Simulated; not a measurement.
# Bi2Te2S quintuple layer monolayer in a perpendicular field, part 2 of 2

Aim: how the Bi2Te2S quintuple layer monolayer screens a field along its normal, and what the field does to its bands. A positive field points along +c.

Plane-wave DFT, PBE-D3(BJ), built-in PAW (set soft_1); PAW set soft_1.

So far. Step 2 (Relaxation): The lattice constant a goes from 4.250 to 4.228 Å.

## Step 3: Single point, field 0

A sawtooth potential applies the field, turning back in the middle of the vacuum. With the dipole correction the typed value is the field outside the slab. The induced dipole is small, so the SCF threshold is tight.

The cell differs from the one that the last finished run ended in (c 45.400 → 25.063 Å).

The input, input.yaml:

```yaml
crystal:
  lattice:
    - [4.2280681749, 0.0, 0.0]
    - [-2.1140340875, 3.6616144484, 0.0]
    - [0.0, 0.0, 25.0631531659]
  atoms:
    - { symbol: Te, position: [0.3333333333, 0.6666666667, 0.3590928859] }
    - { symbol: Bi, position: [0.6666666667, 0.3333333333, 0.4308415794] }
    - { symbol: S, position: [0.0, 0.0, 0.5] }
    - { symbol: Bi, position: [0.3333333333, 0.6666666667, 0.5691584206] }
    - { symbol: Te, position: [0.6666666667, 0.3333333333, 0.6409071141] }
kpoints:
  mp_grid: { grid: [12, 12, 1] }
  band_path:
    path: [[0, 0, 0], [0.5, 0, 0], [0.33333333, 0.33333333, 0], [0, 0, 0]]
    npoints: 16
hamiltonian:
  xc: pbe
  dispersion: d3bj
  pseudopotentials: { kind: paw, paw: { folder: soft_1 } }
scf:
  occupations: { method: fermi_dirac, width: 0.02585 }
  convergence: { dr2_threshold: 1.0e-10 }
efield:
  axis: 3
  dipole_correction: true
  ramp_position: 0.97
  ramp_width: 0.06
  amplitude: 0
output:
  dos: { projected: true, e_range: [-6, 5] }
  write_potential: true
  write_density: true
  volumetric_format: npy
  elf: true
```

The run is started by

```console
$ dft run input.yaml --threads 2 --pin off --max-ram 3072MiB --backend cpu --events-out ev --progress --plain --runs-dir out
```

Numbers of over 12 decimals in the logs are rounded to 6 here.

Output:

```text
[...]
Crystal: 5 atoms, lattice volume = 388.017 Å³
Basis set: ecut = 420 eV, 7553 PW (Γ)
Bands: 41, of which v1, the nominal top of the filled ones, is band 34 counted from 1 (33 counted from 0)
Symmetry: 6 space group operations
k-points: 19 of 144 (time reversal used)
[...]
SCF iter   1: F=—  HF=-39664.431888 eV  |F-HF|=—  |Δ(HF+E_count)|=         —  Δρ=1.77e-2  dr2=2.70e0  ethr=3.10e-3  p=-0.000 e·Å  D=-3.98e-15 V/Å  ΔV_dip=0.00 eV  dr2_dipole=2.33e-10  V_vac-E_F(+/−)=5.18/5.18 eV  ⟨swp⟩=13.3  Hψ=4253  notcnv=0
efield: sawtooth ramp at fractional position 0.9700 (set: `efield.ramp_position`, or a place that a band, a saddle search or an elastic batch's reference lends), width 0.0600; the density the first Hamiltonian is built on has a dipole p = -0.000 e·Å; the dipole correction subtracts the counter field D = -3.98e-15 V/Å, which shifts the + side's vacuum level by +0.00 eV against the − side's; the planar-averaged density in the ramp window peaks in size at 1.6e-7 e/Å³
[...]
SCF iter   2: F=—  HF=-39663.780888 eV  |F-HF|=—  |Δ(HF+E_count)|=   6.51e-1  Δρ=6.18e-3  dr2=1.80e-1  ethr=3.10e-3  p=0.000 e·Å  D=4.46e-6 V/Å  ΔV_dip=-0.00 eV  dr2_dipole=1.56e-11  V_vac-E_F(+/−)=5.27/5.27 eV  ⟨swp⟩=3.0  Hψ=1391  notcnv=0  defer=25
[...]
SCF iter  15: F=-39663.770249 eV  HF=-39663.770249 eV  |F-HF|=1.46e-11  |Δ(HF+E_count)|=  2.18e-11  Δρ=3.08e-8  dr2=1.56e-11  ethr=1.00e-12  p=-0.000 e·Å  D=-6.17e-10 V/Å  ΔV_dip=0.00 eV  dr2_dipole=3.72e-14  V_vac-E_F(+/−)=4.88/4.88 eV  ⟨swp⟩=10.9  Hψ=2138  notcnv=0
SCF 1 converged in 15 iterations: F = -39663.770249 eV  dr2 = 1.56e-11
[...]
NSCF: frozen V_eff on 49 k-points
efield: sawtooth ramp at fractional position 0.9700 (kept from the solve that this one continues, or follows in the run), width 0.0600; the density the first Hamiltonian is built on has a dipole p = -0.000 e·Å; the dipole correction subtracts the counter field D = -6.17e-10 V/Å, which shifts the + side's vacuum level by +0.00 eV against the − side's; the planar-averaged density in the ramp window peaks in size at 1.9e-7 e/Å³
WARN: The output density's exchange-correlation potential varies sharply where the density is thin. Do not read a vacuum level from v_tot or v_xc, or from such a field of the output density. On a cell that repeats whose density bears no net charge and no dipole along the vacuum's axis use v_es (v_loc + v_h of the components); under efield.dipole_correction with no amplitude use v_es + v_field, which holds any externa [...]
SCF converged after 15 iterations
Free energy (F): -39663.770249 eV
[...]
Internal energy: -39663.770249 eV  (E = F + TS)
E sigma→0 (E₀):  -39663.770249 eV
Fermi energy:    0.647128 eV
Dipole field:    D = -0.000000 V/Å  (p = -0.000000 e·Å, saw-weighted, corrected)
Work function:   Φ+ = 4.8784 eV   Φ− = 4.8784 eV
Levels:          The Fermi level and band energies are counted from a zero that moves with the ramp; work functions are not
[...]
--- Band table (eV; the first three rows and the last of 19) ---
  k-point 0: bands = [... 30 lower, -0.4009, -0.2868, -0.1254, -0.1254, 1.1168, 1.9726, 1.9726, 2.7364, ... 3 higher]
  k-point 1: bands = [... 30 lower, -0.5760, -0.4850, -0.1768, 0.1266, 1.5241, 2.0011, 2.0958, 2.8755, ... 3 higher]
  k-point 2: bands = [... 30 lower, -0.7377, -0.3107, -0.2683, -0.1403, 1.7335, 2.3724, 2.5614, 3.0280, ... 3 higher]
  k-point 18: bands = [... 30 lower, -2.0286, -1.2639, -0.3734, -0.3734, 2.1189, 3.2803, 3.2803, 3.8444, ... 3 higher]
```

It took 40 s on 2 threads of Arm Neoverse V1, shared host; peak memory 0.83 GiB.

Reading the cycles: dr2 is the Hartree energy of the density residual (eV), the measure of convergence; HF is the Harris–Foulkes estimate of the energy, which meets the free energy F at convergence.

This step gave:

* gap on the k-mesh: 0.9902 eV
* dipole along the normal: -4.01e-7 e·Å
* gap along the path: 0.9861 eV
* smallest direct gap along the path: 1.242 eV
* ionisation energy, upper face: 5.395 eV
* electron affinity, upper face: 4.409 eV
* gap, the smaller of path and mesh: 0.9861 eV

Running mean over a fixed 2.6 Å (it still follows the layers) of the planar mean; the ramp of the sawtooth is left out. The electron's electrostatic potential energy less the Fermi level by z:

z (Å), electron's electrostatic potential energy less the Fermi level (eV) and a bar from the least value:
```
      3.5       4.88 ##############################
      4.0       4.88 ##############################
      4.5       4.88 ##############################
      5.0       4.87 ##############################
      5.5       4.86 ##############################
      6.0       4.82 ##############################
      6.5       4.64 #############################
      7.0       3.92 ###########################
      7.5       2.43 #######################
      8.0       0.86 ###################
      8.5      -0.87 ##############
      9.0      -2.58 #########
      9.5      -4.60 ###
     10.0      -5.64 
     10.5      -5.62 
     11.0      -5.28 #
     11.5      -5.15 ##
     12.0      -4.17 ####
     12.5      -3.29 #######
     13.0      -4.00 #####
     13.5      -5.09 ##
     14.0      -5.27 #
     14.5      -5.57 
     15.0      -5.68 
     15.5      -4.80 ###
     16.0      -2.84 ########
     16.5      -1.06 #############
     17.0       0.64 ##################
     17.5       2.24 #######################
     18.0       3.76 ###########################
     18.5       4.60 #############################
     19.0       4.81 ##############################
     19.5       4.86 ##############################
     20.0       4.87 ##############################
     20.5       4.88 ##############################
     21.0       4.88 ##############################
     21.5       4.88 ##############################
```

The density of states has structure finer than the step of the table below, so its rows give means over 0.25 eV, whole bins alone (the curve runs from -6 to 2.46 eV). Peaks (eV: height): -3.380: 10.1, -1.620: 10.6, -1.420: 13.1, -1.340: 10.8, -0.980: 9.01, -0.900: 8.71, -0.820: 13.4.

Table of density of states by energy, zero at the Fermi level of the run, which the smearing sets inside the gap; means over each step:

| energy (eV) | density of states (states/eV a cell) |
| --- | --- |
| -5.50 | 0 |
| -5.25 | 0.653 |
| -5.00 | 1.83 |
| -4.75 | 2.04 |
| -4.50 | 1.39 |
| -4.25 | 2.02 |
| -4.00 | 2.67 |
| -3.75 | 3.89 |
| -3.50 | 4.77 |
| -3.25 | 4.69 |
| -3.00 | 3.67 |
| -2.75 | 4.08 |
| -2.50 | 5.30 |
| -2.25 | 4.08 |
| -2.00 | 2.86 |
| -1.75 | 4.36 |
| -1.50 | 6.00 |
| -1.25 | 6.93 |
| -1.00 | 5.33 |
| -0.75 | 4.96 |
| -0.50 | 0.693 |
| -0.25 | 0 |
| 0.00 | 0 |
| 0.25 | 0 |
| 0.50 | 0.0245 |
| 0.75 | 0.144 |
| 1.00 | 0.831 |
| 1.25 | 2.41 |
| 1.50 | 4.03 |
| 1.75 | 4.75 |
| 2.00 | 4.12 |
| 2.25 | 4.47 |

Projected DOS per atom over height of the atomic layer and energy from the Fermi level. Layers: Te Bi S Bi Te from below.

Values in states/eV, 22 rows by 5 columns, each cell a mean:
```
0.86 1.38 0.16 1.38 0.86
0.78 1.26 0.13 1.26 0.78
0.75 1.14 0.20 1.14 0.75
0.28 0.41 0.11 0.41 0.28
0.02 0.04 0.01 0.04 0.02
0.00 0.00 0.00 0.00 0.00
0.00 0.00 0.00 0.00 0.00
0.16 0.03 0.11 0.03 0.16
1.58 0.34 1.38 0.34 1.58
1.80 0.39 1.50 0.39 1.80
1.73 0.32 1.51 0.32 1.73
0.98 0.43 0.24 0.43 0.98
1.33 0.75 0.56 0.75 1.33
0.93 0.62 0.95 0.62 0.93
0.70 0.64 1.19 0.64 0.70
0.79 0.84 1.44 0.84 0.79
0.35 0.59 1.20 0.59 0.35
0.23 0.45 0.83 0.45 0.23
0.19 0.38 0.59 0.38 0.19
0.18 0.38 0.55 0.38 0.18
0.00 0.01 0.01 0.01 0.00
0.00 0.00 0.00 0.00 0.00
```
Columns: height of the atomic layer (Å) from 9 to 16.1; rows upwards: energy from the Fermi level (eV) from -5.96 to 2.41.

The electronic bands at the labelled points (eV, zero at the Fermi level of the run, which the smearing sets inside the gap):

| point | band 31 | band 32 | band 33 | band 34 | band 35 | band 36 | band 37 | band 38 |
| --- | --- | --- | --- | --- | --- | --- | --- | --- |
| Γ | -1.05 | -0.93 | -0.77 | -0.77 | 0.47 | 1.33 | 1.33 | 2.09 |
| halfway | -1.70 | -1.62 | -1.02 | -0.64 | 1.00 | 1.97 | 2.47 | 2.58 |
| M | -2.21 | -1.60 | -1.24 | -1.24 | 1.26 | 2.07 | 2.09 | 2.87 |
| halfway | -2.48 | -1.60 | -1.43 | -0.87 | 1.81 | 1.87 | 2.37 | 3.13 |
| K | -2.68 | -1.91 | -1.02 | -1.02 | 1.47 | 2.63 | 2.63 | 3.20 |
| halfway | -1.88 | -1.44 | -0.88 | -0.84 | 1.64 | 1.75 | 2.21 | 2.77 |
| Γ | -1.05 | -0.93 | -0.77 | -0.77 | 0.47 | 1.33 | 1.33 | 2.09 |

Valence density in the ca plane at fractional y = 0.333, with atoms of Bi and Te within 0.2 Å of it. It is the smooth field of the valence electrons, not physical close to the nuclei.

Values in units of 1e0 e/Å³, 6 rows by 16 columns, each cell a mean:
```
0.0 0.0 0.0 0.0 0.0 0.1 0.4 1.0 0.2 0.1 0.1 0.2 0.8 0.3 0.0 0.0
0.0 0.0 0.0 0.0 0.0 0.1 1.6 5.4 0.6 0.0 0.1 0.5 8.8 1.7 0.1 0.0
0.0 0.0 0.0 0.0 0.0 0.1 1.3 4.2 0.5 0.0 0.1 0.4 6.0 1.3 0.1 0.0
0.0 0.0 0.0 0.0 0.0 0.1 0.3 0.4 0.2 0.1 0.1 0.2 0.4 0.2 0.0 0.0
0.0 0.0 0.0 0.0 0.1 0.3 0.2 0.1 0.2 0.2 0.2 0.2 0.1 0.0 0.0 0.0
0.0 0.0 0.0 0.0 0.1 0.2 0.2 0.1 0.2 0.2 0.2 0.2 0.1 0.1 0.0 0.0
```
Columns run along c (16.0 Å, from fractional 0.15 to 0.78 of the cell), rows up along a (4.2 Å). Atoms in or near the plane, at fractional coordinates: Bi at (0.43, 0.67), Te at (0.64, 0.67).

Electrostatic potential energy in the ca plane at fractional y = 0.333, with atoms of Bi and Te within 0.2 Å of it. With pseudopotentials it is smooth inside the atoms' cores, unlike the true potential.

Values in eV, 6 rows by 16 columns, each cell a mean:
```
  6   6   6   5   5   3  -7 -19  -1   4   2  -1 -17  -4   5   5
  6   6   6   5   5   3 -23 -36 -12   4   4 -10  -9 -17   4   5
  6   6   6   5   5   3 -20 -36  -9   4   4  -8 -17 -16   4   5
  6   6   6   5   4   2  -2 -10   1   3   1   0  -8   0   5   5
  6   6   6   5   3  -2   2   3   3   2  -3  -1   3   5   5   6
  6   6   6   5   3  -1   1   2   3   2  -2   0   3   4   5   6
```
Columns run along c (16.0 Å, from fractional 0.15 to 0.78 of the cell; values clipped at the 3rd and 97th percentile), rows up along a (4.2 Å). Atoms in or near the plane, at fractional coordinates: Bi at (0.43, 0.67), Te at (0.64, 0.67).

ELF in the ca plane at fractional y = 0.333, with atoms of Bi and Te within 0.2 Å of it. It is the smooth field of the valence electrons, not physical close to the nuclei.

Values, 6 rows by 16 columns, each cell a mean:
```
0.00 0.00 0.00 0.04 0.23 0.38 0.35 0.39 0.26 0.15 0.15 0.49 0.51 0.68 0.46 0.07
0.00 0.00 0.00 0.00 0.03 0.12 0.33 0.21 0.38 0.05 0.13 0.48 0.12 0.52 0.65 0.14
0.00 0.00 0.00 0.01 0.05 0.15 0.33 0.27 0.35 0.05 0.12 0.49 0.19 0.56 0.63 0.13
0.00 0.00 0.01 0.08 0.34 0.49 0.38 0.35 0.25 0.22 0.18 0.45 0.58 0.65 0.35 0.04
0.00 0.00 0.02 0.21 0.62 0.64 0.46 0.13 0.45 0.47 0.28 0.28 0.25 0.16 0.04 0.00
0.00 0.00 0.01 0.18 0.59 0.64 0.45 0.16 0.39 0.43 0.26 0.30 0.37 0.29 0.08 0.01
```
Columns run along c (16.0 Å, from fractional 0.15 to 0.78 of the cell), rows up along a (4.2 Å). Atoms in or near the plane, at fractional coordinates: Bi at (0.43, 0.67), Te at (0.64, 0.67).

The gap is 0.99 eV, with the valence edge 5.39 eV and the conduction edge 4.41 eV under the upper vacuum level. Spin-orbit coupling, left out in this run, matters for the bands of elements this heavy.

## Step 4: Single point, field 0.1 V/Å

Edit input.yaml of step 3 so:

```diff
@@ -26,7 +26,6 @@
   dipole_correction: true
-  ramp_position: 0.97
-  ramp_width: 0.06
-  amplitude: 0
+  ramp_position: 0.9633
+  ramp_width: 0.0734
+  amplitude: 0.1
 output:
-  dos: { projected: true, e_range: [-6, 5] }
   write_potential: true
@@ -34,2 +33 @@
   volumetric_format: npy
-  elf: true
```

Output:

```text
[...]
Crystal: 5 atoms, lattice volume = 388.017 Å³
Basis set: ecut = 420 eV, 7553 PW (Γ)
Bands: 41, of which v1, the nominal top of the filled ones, is band 34 counted from 1 (33 counted from 0)
Symmetry: 6 space group operations
k-points: 19 of 144 (time reversal used)
[...]
k-point 0: bands = [... 30 lower, -0.4018, -0.2869, -0.1255, -0.1255, 1.1163, 1.9720, 1.9720, 2.7359, ... 3 higher]
  k-point 1: bands = [... 30 lower, -0.5764, -0.4858, -0.1769, 0.1262, 1.5235, 2.0005, 2.0952, 2.8750, ... 3 higher]
  k-point 2: bands = [... 30 lower, -0.7384, -0.3115, -0.2686, -0.1404, 1.7329, 2.3718, 2.5604, 3.0275, ... 3 higher]
  k-point 18: bands = [... 30 lower, -2.0246, -1.2643, -0.3742, -0.3735, 2.1183, 3.2781, 3.2809, 3.8439, ... 3 higher]
[key lines of the parts left out:]
SCF converged after 15 iterations
Free energy (F): -39663.774277 eV
Fermi energy:    0.646683 eV
Dipole field:    D = 0.037566 V/Å  (p = 0.080554 e·Å, saw-weighted, corrected)
```

Run time: 40 s. Hardware: 2 threads; peak memory 0.72 GiB; 80 s of CPU time.

The dipole is 0.0806 e·Å, and the gap 0.986 eV.

## Step 5: Single point, field -0.1 V/Å

Edit input.yaml of step 4 so:

```diff
@@ -28,3 +28,3 @@
   ramp_width: 0.0734
-  amplitude: 0.1
+  amplitude: -0.1
 output:
```

Output:

```text
[...]
Crystal: 5 atoms, lattice volume = 388.017 Å³
Basis set: ecut = 420 eV, 7553 PW (Γ)
Bands: 41, of which v1, the nominal top of the filled ones, is band 34 counted from 1 (33 counted from 0)
Symmetry: 6 space group operations
k-points: 19 of 144 (time reversal used)
[...]
k-point 0: bands = [... 30 lower, -0.4018, -0.2869, -0.1255, -0.1255, 1.1163, 1.9720, 1.9720, 2.7359, ... 3 higher]
  k-point 1: bands = [... 30 lower, -0.5764, -0.4858, -0.1769, 0.1262, 1.5235, 2.0005, 2.0952, 2.8750, ... 3 higher]
  k-point 2: bands = [... 30 lower, -0.7384, -0.3115, -0.2686, -0.1404, 1.7329, 2.3718, 2.5604, 3.0275, ... 3 higher]
  k-point 18: bands = [... 30 lower, -2.0246, -1.2643, -0.3742, -0.3735, 2.1183, 3.2781, 3.2809, 3.8439, ... 3 higher]
[key lines of the parts left out:]
SCF converged after 15 iterations
Free energy (F): -39663.774277 eV
Fermi energy:    0.646683 eV
Dipole field:    D = -0.037566 V/Å  (p = -0.080554 e·Å, saw-weighted, corrected)
```

Run time: 41 s. Hardware: 2 threads; peak memory 0.72 GiB.

The dipole is -0.0806 e·Å, and the gap 0.986 eV.

## Step 6: Response, atoms held

This step: plane-wave DFT, PBE-D3(BJ), built-in PAW (set soft_1); response to a field along the normal, atoms held; PAW set soft_1.

The dipoles give the slope, and the difference of two potentials shows where the field is screened.

Numbers from this step:

| Item | Value |
| --- | --- |
| equivalent conductor thickness p/(ε₀AE) | 9.415 Å |
| distance between the outer atoms | 7.063 Å |

Table of dipole of the cell by applied field:

| applied field (V/Å) | dipole of the cell (e·Å) |
| --- | --- |
| -0.1000 | -0.0806 |
| 0.0000 | -4.0e-7 |
| 0.1000 | 0.0806 |

Local field over the applied field, running mean. From the potentials at -0.1 and 0.1 V/Å; running mean over 2.5 Å. Table of local field over applied field by z:

| z (Å) | local field over applied field |
| --- | --- |
| 5 | 0.993 |
| 6 | 0.949 |
| 7 | 0.755 |
| 8 | 0.413 |
| 9 | 0.109 |
| 10 | 0.0158 |
| 11 | 0.0318 |
| 12 | 0.0551 |
| 13 | 0.0555 |
| 14 | 0.0337 |
| 15 | 0.0152 |
| 16 | 0.0953 |
| 17 | 0.391 |
| 18 | 0.736 |
| 19 | 0.943 |
| 20 | 0.992 |
| 21 | 0.999 |

Electrons, planar mean, per unit field. Induced electron density against z:

| z (Å) | induced electron density (e/Å³ per V/Å) |
| --- | --- |
| 4.5 | 1.0e-5 |
| 5.0 | 3.1e-5 |
| 5.5 | 9.1e-5 |
| 6.0 | 2.5e-4 |
| 6.5 | 6.4e-4 |
| 7.0 | 0.00149 |
| 7.5 | 0.00282 |
| 8.0 | 0.00316 |
| 8.5 | 0.00151 |
| 9.0 | 9.6e-4 |
| 9.5 | 3.4e-4 |
| 10.0 | -9.5e-5 |
| 10.5 | -6.6e-4 |
| 11.0 | -2.4e-4 |
| 11.5 | 7.2e-5 |
| 12.0 | 7.4e-5 |
| 12.5 | 1.1e-5 |
| 13.0 | -7.1e-5 |
| 13.5 | -8.2e-5 |
| 14.0 | 1.8e-4 |
| 14.5 | 6.8e-4 |
| 15.0 | 1.9e-4 |
| 15.5 | -3.4e-4 |
| 16.0 | -8.4e-4 |
| 16.5 | -0.00142 |
| 17.0 | -0.00303 |
| 17.5 | -0.00297 |
| 18.0 | -0.00164 |
| 18.5 | -7.1e-4 |
| 19.0 | -2.8e-4 |
| 19.5 | -1.0e-4 |
| 20.0 | -3.6e-5 |
| 20.5 | -1.2e-5 |
| 21.0 | -3.8e-6 |

The smaller of the gaps on the path and on the k-mesh, counted as 0 under 0.03 eV. The gap stays at 0.986 eV for applied field from -0.1 to 0.1 V/Å.

By hand: between -0.1 and 0.1 V/Å the dipole changes by 0.1611 e·Å, a slope of 0.8055 e·Å²/V. A perfect conductor of thickness t has p = ε₀AEt, so t = 180.95 × 0.8055 / 15.482 = 9.42 Å (e/ε₀ = 180.95 V·Å, A in Å²).

The induced dipole is that of a conductor 9.42 Å thick.

## Step 7: Results

| Item | Value |
| --- | --- |
| gap without field | 0.986 eV |
| ionisation energy, upper face | 5.39 eV |
| electron affinity, upper face | 4.41 eV |
| equivalent conductor thickness, atoms held | 9.42 Å |

The induced dipole equals that of a perfect conductor 9.42 Å thick, while the outer atoms lie 7.06 Å apart; an out-of-plane ε follows only once a thickness t is chosen, by 1 − 1/ε = 9.42 Å / t. The gap stays within 0.01 eV of 0.99 eV over the fields run, up to 0.1 V/Å in size. Semilocal functionals give gaps that are too small, and excitons are not included. Spin-orbit coupling is left out, which matters for the bands of elements this heavy.

[Logs are printed without paths, hosts, clocks, repeated set-up lines and the standing remarks that a program may print on its own settings, such as how far it seeks lower states.]

[Hosts, paths, dates, database ids (printed as entryN), source tags and the programs' standing remarks are cut or masked in the printed files.]

[Maps of the electrostatic potential energy from the program leave out the sawtooth potential of an applied field or a dipole correction, so their vacuum need not be flat; planar profiles and work functions include it.]

[The density of states shown here was stored with 400 of the rows of the run's finer table, so its peaks can read low, often by over a quarter, or be missed, and its means over a window can be off by a tenth or more.]
